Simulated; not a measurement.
# Simulated STM of Rh(110)-(2x1)-N added row, part 2 of 3

Aim: Tersoff-Hamann images and vacuum spectra of Rh(110)-(2x1)-N added row.

Plane-wave DFT, PBEsol, built-in PAW (the session's first sound run).

So far, work function, upper face (eV): step 2 (relaxing the slab) 4.98.

## 3. Band densities for the images

This step: plane-wave DFT, PBEsol, built-in PAW; Tersoff-Hamann images.

In the Tersoff-Hamann model the current follows the density of the states between the Fermi level and the bias, at the tip's place. That density is a faint tail, so the mesh is dense, empty bands are added and converged tightly, and narrow windows give the spectrum.

Contents of input.yaml:

```yaml
crystal:
  lattice:
    - [3.8, 0.0, 0.0]
    - [0.0, 5.374011537, 0.0]
    - [0.0, 0.0, 22.474011537]
  atoms:
    - { symbol: Rh, position: [0.0, 0.0, 0.3782146319] }
    - { symbol: Rh, position: [0.0, 0.5, 0.3782146319] }
    - { symbol: Rh, position: [0.5, 0.25, 0.43799492] }
    - { symbol: Rh, position: [0.5, 0.75, 0.43799492] }
    - { symbol: Rh, position: [0.0, 0.0, 0.4917588704] }
    - { symbol: Rh, position: [0.0, 0.5, 0.4968008728] }
    - { symbol: Rh, position: [0.5, 0.2598271524, 0.5555173441] }
    - { symbol: Rh, position: [0.5, 0.7401728476, 0.5555173441] }
    - { symbol: Rh, position: [0.0, 0.0, 0.6112195898] }
    - { symbol: "N", position: [0.5, 0.0, 0.6164715667] }
kpoints:
  mp_grid: { grid: [16, 12, 1] }
hamiltonian:
  xc: pbesol
scf:
  occupations: { method: fermi_dirac, width: 0.05 }
  convergence: { dr2_threshold: 1.0e-09 }
  n_extra_bands: 22
efield:
  axis: 3
  dipole_correction: true
  ramp_position: 0.97
  ramp_width: 0.06
output:
  band_densities:
    - { e_range: [-0.3, 0] }
    - { e_range: [-1.0, 0] }
    - { e_range: [-2.0, 0] }
    - { e_range: [0, 0.3] }
    - { e_range: [0, 1.0] }
    - { e_range: [0, 2.0] }
    - { e_range: [-2.0, -1.8] }
    - { e_range: [-1.8, -1.6] }
    - { e_range: [-1.6, -1.4] }
    - { e_range: [-1.4, -1.2] }
    - { e_range: [-1.2, -1.0] }
    - { e_range: [-1.0, -0.8] }
    - { e_range: [-0.8, -0.6] }
    - { e_range: [-0.6, -0.4] }
    - { e_range: [-0.4, -0.2] }
    - { e_range: [-0.2, 0.0] }
    - { e_range: [0.0, 0.2] }
    - { e_range: [0.2, 0.4] }
    - { e_range: [0.4, 0.6] }
    - { e_range: [0.6, 0.8] }
    - { e_range: [0.8, 1.0] }
    - { e_range: [1.0, 1.2] }
    - { e_range: [1.2, 1.4] }
    - { e_range: [1.4, 1.6] }
    - { e_range: [1.6, 1.8] }
    - { e_range: [1.8, 2.0] }
  band_residual_tolerance: 0.0001
  dos: { projected: true, e_range: [-5, 4] }
  write_potential: true
  write_density: true
  volumetric_format: npy
```

The run is started by

```bash
$ dft run input.yaml --threads 4 --pin off --max-ram 6144MiB --backend cpu --events-out ev --progress --plain --runs-dir out
```

Numbers of over 12 decimals in the logs are rounded to 6 here.

What it wrote:

```text
[...]
Crystal: 10 atoms, lattice volume = 458.947 Å³
Basis set: ecut = 420 eV, 8919 PW (Γ)
Bands: 101, of which v1, the nominal top of the filled ones, is band 79 counted from 1 (78 counted from 0)
Symmetry: 4 space group operations
[...]
k-points: 63 of 192
[...]
SCF iter   1: F=—  HF=-57420.576352 eV  |F-HF|=—  |Δ(HF+E_count)|=         —  Δρ=1.12e-2  dr2=1.27e0  ethr=1.77e-3  p=-0.038 e·Å  D=-1.50e-2 V/Å  ΔV_dip=0.34 eV  dr2_dipole=2.54e-1  V_vac-E_F(+/−)=4.70/4.37 eV  ⟨swp⟩=7.8  Hψ=27924  notcnv=0  defer=268
[...]
SCF iter  12: F=-57420.497361 eV  HF=-57420.497361 eV  |F-HF|=1.17e-9  |Δ(HF+E_count)|=   1.06e-8  Δρ=3.25e-7  dr2=6.14e-10  ethr=1.00e-12  p=-0.031 e·Å  D=-1.20e-2 V/Å  ΔV_dip=0.27 eV  dr2_dipole=1.29e-15  V_vac-E_F(+/−)=4.97/4.70 eV  ⟨swp⟩=19.0  Hψ=28477  notcnv=0
SCF 1 converged in 12 iterations: F = -57420.497361 eV  dr2 = 6.14e-10
[...]
WARN: The output density's exchange-correlation potential varies sharply where the density is thin. Do not read a vacuum level from v_tot or v_xc, or from such a field of the output density. On a cell that repeats whose density bears no net charge and no dipole along the vacuum's axis use v_es (v_loc + v_h of the components); under efield.dipole_correction with no amplitude use v_es + v_field, which holds any externa [...]
SCF converged after 12 iterations
Free energy (F): -57420.497361 eV
[...]
Internal energy: -57420.366751 eV  (E = F + TS)
E sigma→0 (E₀):  -57420.432056 eV
Entropy (-TS):   -0.130611 eV (-13.061 meV/atom)
Fermi energy:    2.673281 eV
Dipole field:    D = -0.012029 V/Å  (p = -0.030508 e·Å, saw-weighted, corrected)
Work function:   Φ+ = 4.9739 eV   Φ− = 4.7035 eV
[...]
--- Band table (eV; the first three rows and the last of 63) ---
  k-point 0: bands = [... 75 lower, 2.2649, 2.7181, 2.7447, 2.7489, 2.9257, 2.9756, 3.0172, 3.4541, ... 18 higher]
  k-point 1: bands = [... 75 lower, 2.4024, 2.6000, 2.7434, 2.7551, 2.9422, 2.9623, 3.0066, 3.3958, ... 18 higher]
  k-point 2: bands = [... 75 lower, 2.3924, 2.5427, 2.6491, 2.7180, 2.8670, 2.9752, 3.0266, 3.2748, ... 18 higher]
  k-point 62: bands = [... 75 lower, 2.0660, 2.1048, 2.2324, 2.3916, 2.4333, 2.5178, 2.6993, 3.3559, ... 18 higher]
--- Band densities, each state counted as filled ---
  window                                       electrons  max residual (eV)  cut levels
  e_range: [-0.3, 0]                            4.541667             5.4e-6           0
  e_range: [-1, 0]                             15.229167             5.4e-6           0
  e_range: [-2, 0]                             29.187500             5.4e-6           0
  e_range: [0, 0.3]                             4.791667             1.6e-5           0
  e_range: [0, 1]                              12.833333             4.9e-5           0
  e_range: [0, 2]                              17.125000             5.0e-5           0
  e_range: [-2, -1.8]                           2.625000             1.5e-6           0
  e_range: [-1.8, -1.6]                         3.208333             1.4e-6           0
  e_range: [-1.6, -1.4]                         2.572917             2.1e-6           0
  e_range: [-1.4, -1.2]                         3.052083             1.5e-6           0
  e_range: [-1.2, -1]                           2.500000             1.4e-6           0
  e_range: [-1, -0.8]                           3.083333             1.7e-6           0
  e_range: [-0.8, -0.6]                         3.041667             2.7e-6           0
  e_range: [-0.6, -0.4]                         2.750000             2.8e-6           0
  e_range: [-0.4, -0.2]                         3.291667             2.7e-6           0
  e_range: [-0.2, 0]                            3.062500             5.4e-6           0
  e_range: [0, 0.2]                             3.083333             1.4e-5           0
  e_range: [0.2, 0.4]                           3.364583             2.1e-5           0
  e_range: [0.4, 0.6]                           3.083333             4.5e-5           0
  e_range: [0.6, 0.8]                           2.125000             3.6e-5           0
  e_range: [0.8, 1]                             1.177083             4.9e-5           0
  e_range: [1, 1.2]                             1.562500             5.0e-5           0
  e_range: [1.2, 1.4]                           0.802083             4.1e-5           0
  e_range: [1.4, 1.6]                           0.718750             4.9e-5           0
  e_range: [1.6, 1.8]                           0.656250             4.3e-5           0
  e_range: [1.8, 2]                             0.552083             4.0e-5           0
```

The job ended after 2.3 min (4 threads of Arm Neoverse V1, shared host; peak memory 3.2 GiB; 9 min of CPU time).

Numbers from this step:

| Quantity | Value |
| --- | --- |
| energy at zero smearing | -57420.4321 eV |
| work function, upper face | 4.974 eV |
| work function, lower face | 4.704 eV |
| dipole along the normal | -0.03051 e·Å |
| decay constant at -0.3 V | 1.247 Å⁻¹ |
| decay constant at -1 V | 1.282 Å⁻¹ |
| decay constant at -2 V | 1.302 Å⁻¹ |
| decay constant at +0.3 V | 1.225 Å⁻¹ |
| decay constant at +1 V | 1.187 Å⁻¹ |
| decay constant at +2 V | 1.185 Å⁻¹ |
| step between the vacuum levels | 0.2703 eV |

Tip height over the top atom over a1 and a2. Constant current at the density 1.117e-06 e/Å^3, sample bias +1 V.

Ten even steps from '_' (4.61 Å) to '@' (5.23 Å):
```
@@@@@@@@@@@@@@%%%%%%%%%%########%%%%%%%%%%@@@@@@@@@@@@
@@@@@@@@@@%%%%%%%%####################%%%%%%%%@@@@@@@@
%%%%%%%%%%%%##########************##########%%%%%%%%%%
############**********++++++++++++**********##########
************++++++++================++++++++**********
++++++++========----------::::----------========++++++
--------------::::::................::::::------------
::::::::::::........________________........::::::::::
::::::::::......________________________......::::::::
::::::::::::........________________........::::::::::
--------------::::::................::::::------------
++++++++========----------::::----------========++++++
************++++++++================++++++++**********
############**********++++++++++++**********##########
%%%%%%%%%%%%##########************##########%%%%%%%%%%
@@@@@@@@@@%%%%%%%%####################%%%%%%%%@@@@@@@@
@@@@@@@@@@@@@@%%%%%%%%%%########%%%%%%%%%%@@@@@@@@@@@@
@@@@@@@@@@@@@@@@%%%%%%%%%%####%%%%%%%%%%@@@@@@@@@@@@@@
```
Columns: a1 from 0 to 0.963; rows upwards: a2 from 0 to 0.944.

Tip height over the top atom over a1 and a2. Constant current at the density 1.720e-05 e/Å^3, sample bias -0.3 V.

Values in Å, 12 rows by 16 columns, each cell a mean:
```
3.31 3.30 3.28 3.24 3.20 3.16 3.12 3.09 3.08 3.10 3.13 3.18 3.22 3.26 3.29 3.31
3.24 3.23 3.21 3.17 3.13 3.08 3.04 3.01 3.00 3.02 3.05 3.10 3.15 3.19 3.22 3.24
3.08 3.07 3.05 3.01 2.96 2.91 2.86 2.82 2.82 2.83 2.88 2.93 2.98 3.03 3.06 3.08
2.90 2.89 2.86 2.82 2.77 2.72 2.66 2.63 2.62 2.64 2.68 2.74 2.79 2.84 2.87 2.89
2.63 2.61 2.59 2.55 2.51 2.46 2.42 2.40 2.40 2.41 2.44 2.48 2.52 2.57 2.60 2.62
2.47 2.46 2.44 2.41 2.38 2.35 2.32 2.31 2.31 2.31 2.33 2.36 2.39 2.42 2.45 2.47
2.57 2.56 2.54 2.50 2.46 2.42 2.39 2.37 2.36 2.37 2.40 2.44 2.48 2.52 2.55 2.57
2.79 2.78 2.76 2.71 2.66 2.61 2.56 2.53 2.52 2.54 2.58 2.63 2.68 2.73 2.77 2.79
3.04 3.03 3.01 2.97 2.92 2.86 2.81 2.78 2.77 2.79 2.83 2.88 2.94 2.98 3.02 3.04
3.19 3.18 3.15 3.12 3.07 3.02 2.97 2.94 2.94 2.95 2.99 3.04 3.09 3.13 3.16 3.18
3.30 3.29 3.27 3.23 3.19 3.15 3.10 3.08 3.07 3.08 3.12 3.16 3.21 3.25 3.28 3.29
3.33 3.32 3.30 3.27 3.23 3.18 3.14 3.12 3.11 3.12 3.16 3.20 3.24 3.28 3.31 3.33
```
Columns: a1 from 0 to 0.963; rows upwards: a2 from 0 to 0.944.

Tip height over the top atom over a1 and a2. Constant current at the density 8.779e-05 e/Å^3, sample bias -1 V.

Ten even steps from '0' (2.27 Å) to '9' (3.33 Å):
```
999999888777777777788899999
999998888777666677788889999
998888877766666666777888889
888877766655555555666777888
777666655544444444555666677
555555444333322333344455555
444433332221111112223333444
222222211100000000111222222
222211110000000000001111222
222222211100000000111222222
444433332221111112223333444
555555444333322333344455555
777666655544444444555666677
888877766655555555666777888
998888877766666666777888889
999998888777666677788889999
999999888777777777788899999
999999988877777777888999999
```
Columns: a1 from 0 to 0.963; rows upwards: a2 from 0 to 0.944.

Tip height over the top atom over a1 and a2. Constant current at the density 6.506e-07 e/Å^3, sample bias -2 V.

Values in Å, 12 rows by 16 columns, each cell a mean:
```
5.17 5.16 5.15 5.13 5.11 5.09 5.08 5.06 5.06 5.07 5.08 5.10 5.12 5.14 5.16 5.16
5.13 5.12 5.11 5.10 5.08 5.06 5.04 5.03 5.02 5.03 5.05 5.06 5.09 5.10 5.12 5.13
5.05 5.05 5.04 5.02 5.00 4.98 4.96 4.95 4.95 4.95 4.97 4.99 5.01 5.03 5.04 5.05
4.97 4.97 4.96 4.94 4.92 4.90 4.88 4.87 4.87 4.88 4.89 4.91 4.93 4.95 4.96 4.97
4.87 4.87 4.86 4.84 4.83 4.81 4.79 4.78 4.78 4.79 4.80 4.82 4.83 4.85 4.86 4.87
4.83 4.83 4.82 4.80 4.79 4.77 4.75 4.74 4.74 4.75 4.76 4.78 4.79 4.81 4.82 4.83
4.86 4.85 4.84 4.83 4.81 4.79 4.78 4.77 4.77 4.77 4.78 4.80 4.82 4.83 4.85 4.85
4.93 4.92 4.91 4.90 4.88 4.86 4.85 4.83 4.83 4.84 4.85 4.87 4.89 4.91 4.92 4.93
5.03 5.03 5.02 5.00 4.98 4.96 4.94 4.93 4.93 4.94 4.95 4.97 4.99 5.01 5.02 5.03
5.10 5.10 5.09 5.07 5.05 5.03 5.01 5.00 5.00 5.00 5.02 5.04 5.06 5.08 5.09 5.10
5.16 5.15 5.14 5.13 5.11 5.09 5.07 5.06 5.05 5.06 5.08 5.09 5.12 5.14 5.15 5.16
5.18 5.17 5.16 5.15 5.13 5.11 5.09 5.08 5.07 5.08 5.09 5.11 5.13 5.15 5.17 5.18
```
Columns: a1 from 0 to 0.963; rows upwards: a2 from 0 to 0.944.

Density over a1 and a2. Constant height 5 Å over the top atom, sample bias -2 V.

Ten even steps from '0' (0.35 × 1e-6 e/Å³) to '9' (1.07 × 1e-6 e/Å³):
```
999988877666655666677888999
888887766655555555666778888
777766655544444444555666777
665555444433333333444455556
444443333222222222233334444
332222222111111111122222223
111111111000000000011111111
111110000000000000000001111
110000000000000000000000001
111110000000000000000001111
111111111000000000011111111
332222222111111111122222223
444443333222222222233334444
665555444433333333444455556
777766655544444444555666777
888887766655555555666778888
999988877666655666677888999
999998877766666666777889999
```
Columns: a1 from 0 to 0.963; rows upwards: a2 from 0 to 0.944.

Table of local density of states 4 A over the top atom by energy, zero at the Fermi level; values in e/(Å³ eV):

| energy (eV) | mean over the cell | over N (atom 10) | over Rh (atom 9) |
| --- | --- | --- | --- |
| -1.90 | 8.2e-7 | 8.2e-7 | 2.1e-6 |
| -1.70 | 1.3e-6 | 1.2e-6 | 2.3e-6 |
| -1.50 | 1.5e-6 | 1.9e-6 | 2.9e-6 |
| -1.30 | 3.4e-6 | 3.8e-6 | 6.8e-6 |
| -1.10 | 2.9e-6 | 3.6e-6 | 5.1e-6 |
| -0.90 | 5.8e-6 | 7.3e-6 | 9.7e-6 |
| -0.70 | 7.9e-6 | 8.4e-6 | 1.8e-5 |
| -0.50 | 6.1e-6 | 6.5e-6 | 1.2e-5 |
| -0.30 | 9.5e-6 | 1.2e-5 | 1.9e-5 |
| -0.10 | 4.5e-6 | 6.1e-6 | 9.1e-6 |
| 0.10 | 4.6e-6 | 5.8e-6 | 8.7e-6 |
| 0.30 | 1.5e-5 | 2.2e-5 | 3.2e-5 |
| 0.50 | 1.2e-5 | 1.3e-5 | 2.4e-5 |
| 0.70 | 1.3e-5 | 1.2e-5 | 2.5e-5 |
| 0.90 | 1.7e-5 | 2.4e-5 | 3.8e-5 |
| 1.10 | 1.7e-5 | 1.9e-5 | 3.7e-5 |
| 1.30 | 6.8e-6 | 6.9e-6 | 1.5e-5 |
| 1.50 | 5.5e-6 | 6.1e-6 | 1.3e-5 |
| 1.70 | 3.1e-6 | 4.3e-6 | 6.1e-6 |
| 1.90 | 2.5e-6 | 1.1e-6 | 6.3e-6 |

States from 0 to 2 eV. The planar mean of the window's density by height over the top atom:

| height over the top atom (Å) | planar mean of the window's density (e/Å³) |
| --- | --- |
| 1.50 | 0.00610 |
| 1.75 | 0.00353 |
| 2.00 | 0.00202 |
| 2.25 | 0.00114 |
| 2.50 | 6.4e-4 |
| 2.75 | 3.6e-4 |
| 3.00 | 2.0e-4 |
| 3.25 | 1.1e-4 |
| 3.50 | 6.3e-5 |
| 3.75 | 3.5e-5 |
| 4.00 | 1.9e-5 |
| 4.25 | 1.1e-5 |
| 4.50 | 5.8e-6 |
| 4.75 | 3.2e-6 |
| 5.00 | 1.8e-6 |
| 5.25 | 9.8e-7 |
| 5.50 | 5.4e-7 |
| 5.75 | 3.0e-7 |
| 6.00 | 1.7e-7 |
| 6.25 | 9.5e-8 |
| 6.50 | 5.4e-8 |
| 6.75 | 3.1e-8 |
| 7.00 | 1.9e-8 |

Projected DOS per atom over height of the atomic layer and energy from the Fermi level. Layers: Rh2 Rh2 Rh2 Rh2 RhN from below.

Values in states/eV, 22 rows by 5 columns, each cell a mean:
```
0.22 0.21 0.26 0.21 0.23
0.23 0.23 0.13 0.27 0.19
0.24 0.28 0.21 0.19 0.16
0.20 0.20 0.18 0.23 0.22
0.32 0.24 0.28 0.39 0.44
0.20 0.20 0.17 0.29 0.45
0.36 0.33 0.36 0.58 0.77
0.67 0.59 0.74 0.82 0.71
1.86 1.96 1.82 1.25 0.61
2.30 1.68 1.65 1.34 0.61
2.30 1.55 1.24 1.80 0.81
2.18 1.19 1.16 1.44 1.20
1.86 1.26 1.29 1.26 1.29
2.35 1.25 1.35 1.25 1.10
1.86 0.97 1.19 1.14 1.12
2.23 1.75 1.70 2.01 1.00
1.97 1.77 1.46 1.88 0.59
1.73 1.54 1.56 1.77 0.76
1.25 1.66 1.00 1.53 0.84
1.02 1.58 1.30 1.21 0.53
0.77 1.59 1.91 1.31 0.55
0.67 1.57 1.91 0.90 0.43
```
Columns: height of the atomic layer (Å) from 8.5 to 13.8; rows upwards: energy from the Fermi level (eV) from -4.97 to 3.92.

Band density in the cb plane at fractional x = 0.500, with atoms of Rh and N within 0.2 Å of it.

Ten steps, logarithmic in the rise over the least value, from '0' (0.00 Å⁻³) to '9' (0.39 Å⁻³), each cell a mean:
```
00001111123433112332234431000000000000000000
00001111246776314666422211000000000000000000
00000112467998426987542100000000000000000000
00000112589997426899863100000000000000000000
00000112478875213578863100000000000000000000
00000111245553112455542100000000000000000000
00000111112221101222221000000000000000000000
00000111123432111333331000000000000000000000
00000112367764212567753100000000000000000000
00000012589986325679863100000000000000000000
00000112479998426998753100000000000000000000
00000112357887425776522110000000000000000000
00001111135554213444223321000000000000000000
00001111112221101221244541000000000000000000
```
Columns run along c (16.0 Å, from fractional 0.26 to 0.97 of the cell), rows up along b (5.4 Å). Atoms in or near the plane, at fractional coordinates: Rh at (0.44, 0.25), Rh at (0.44, 0.75), Rh at (0.56, 0.26), Rh at (0.56, 0.74), N at (0.62, 0.00).

Band density in the cb plane at fractional x = 0.500, with atoms of Rh and N within 0.2 Å of it.

Values in units of 1e-1 Å⁻³, 8 rows by 16 columns, each cell a mean:
```
0.0 0.1 0.2 0.6 1.3 0.2 0.9 0.6 0.6 0.1 0.0 0.0 0.0 0.0 0.0 0.0
0.0 0.1 0.2 3.0 6.1 0.6 6.1 2.8 0.2 0.0 0.0 0.0 0.0 0.0 0.0 0.0
0.0 0.1 0.2 3.1 3.8 0.4 3.7 3.9 0.2 0.0 0.0 0.0 0.0 0.0 0.0 0.0
0.0 0.1 0.1 0.3 0.5 0.1 0.6 0.5 0.1 0.0 0.0 0.0 0.0 0.0 0.0 0.0
0.0 0.1 0.1 0.8 1.1 0.2 1.2 1.0 0.1 0.0 0.0 0.0 0.0 0.0 0.0 0.0
0.0 0.0 0.2 3.9 5.3 0.5 5.3 4.5 0.2 0.0 0.0 0.0 0.0 0.0 0.0 0.0
0.0 0.1 0.2 2.1 4.7 0.5 4.3 1.9 0.2 0.0 0.0 0.0 0.0 0.0 0.0 0.0
0.0 0.1 0.2 0.3 0.6 0.1 0.4 0.4 0.8 0.1 0.0 0.0 0.0 0.0 0.0 0.0
```
Columns run along c (16.0 Å, from fractional 0.26 to 0.97 of the cell), rows up along b (5.4 Å). Atoms in or near the plane, at fractional coordinates: Rh at (0.44, 0.25), Rh at (0.44, 0.75), Rh at (0.56, 0.26), Rh at (0.56, 0.74), N at (0.62, 0.00).

Band density in the cb plane at fractional x = 0.500, with atoms of Rh and N within 0.2 Å of it.

Values in Å⁻³, 8 rows by 16 columns, each cell a mean:
```
0.0 0.0 0.0 0.1 0.2 0.0 0.2 0.1 0.1 0.0 0.0 0.0 0.0 0.0 0.0 0.0
0.0 0.0 0.0 0.6 1.0 0.1 1.0 0.5 0.0 0.0 0.0 0.0 0.0 0.0 0.0 0.0
0.0 0.0 0.0 0.5 0.7 0.1 0.6 0.6 0.0 0.0 0.0 0.0 0.0 0.0 0.0 0.0
0.0 0.0 0.0 0.1 0.1 0.0 0.1 0.1 0.0 0.0 0.0 0.0 0.0 0.0 0.0 0.0
0.0 0.0 0.0 0.1 0.2 0.0 0.2 0.2 0.0 0.0 0.0 0.0 0.0 0.0 0.0 0.0
0.0 0.0 0.0 0.6 1.0 0.1 0.9 0.7 0.0 0.0 0.0 0.0 0.0 0.0 0.0 0.0
0.0 0.0 0.0 0.4 0.8 0.1 0.7 0.4 0.0 0.0 0.0 0.0 0.0 0.0 0.0 0.0
0.0 0.0 0.0 0.1 0.1 0.0 0.1 0.1 0.2 0.0 0.0 0.0 0.0 0.0 0.0 0.0
```
Columns run along c (16.0 Å, from fractional 0.26 to 0.97 of the cell), rows up along b (5.4 Å). Atoms in or near the plane, at fractional coordinates: Rh at (0.44, 0.25), Rh at (0.44, 0.75), Rh at (0.56, 0.26), Rh at (0.56, 0.74), N at (0.62, 0.00).

By hand: a state at energy E under a flat barrier decays with κ = 0.512 √(barrier in eV) Å⁻¹. For the window at +0.3 V the mean barrier is 4.97 − (+0.15) = 4.82 eV, so κ = 1.13 Å⁻¹ for states at the zone centre; the fit gives 1.23 Å⁻¹. It is larger, as for states with momentum along the surface, which decay faster.

Over the biases and setpoints the corrugation runs from 0.44 to 1.5 Å.

[end of part 2 of 3]

[Logs are printed without paths, hosts, clocks, repeated set-up lines and the standing remarks that a program may print on its own settings, such as how far it seeks lower states.]

[Hosts, paths, dates, database ids (printed as entryN), source tags and the programs' standing remarks are cut or masked in the printed files.]
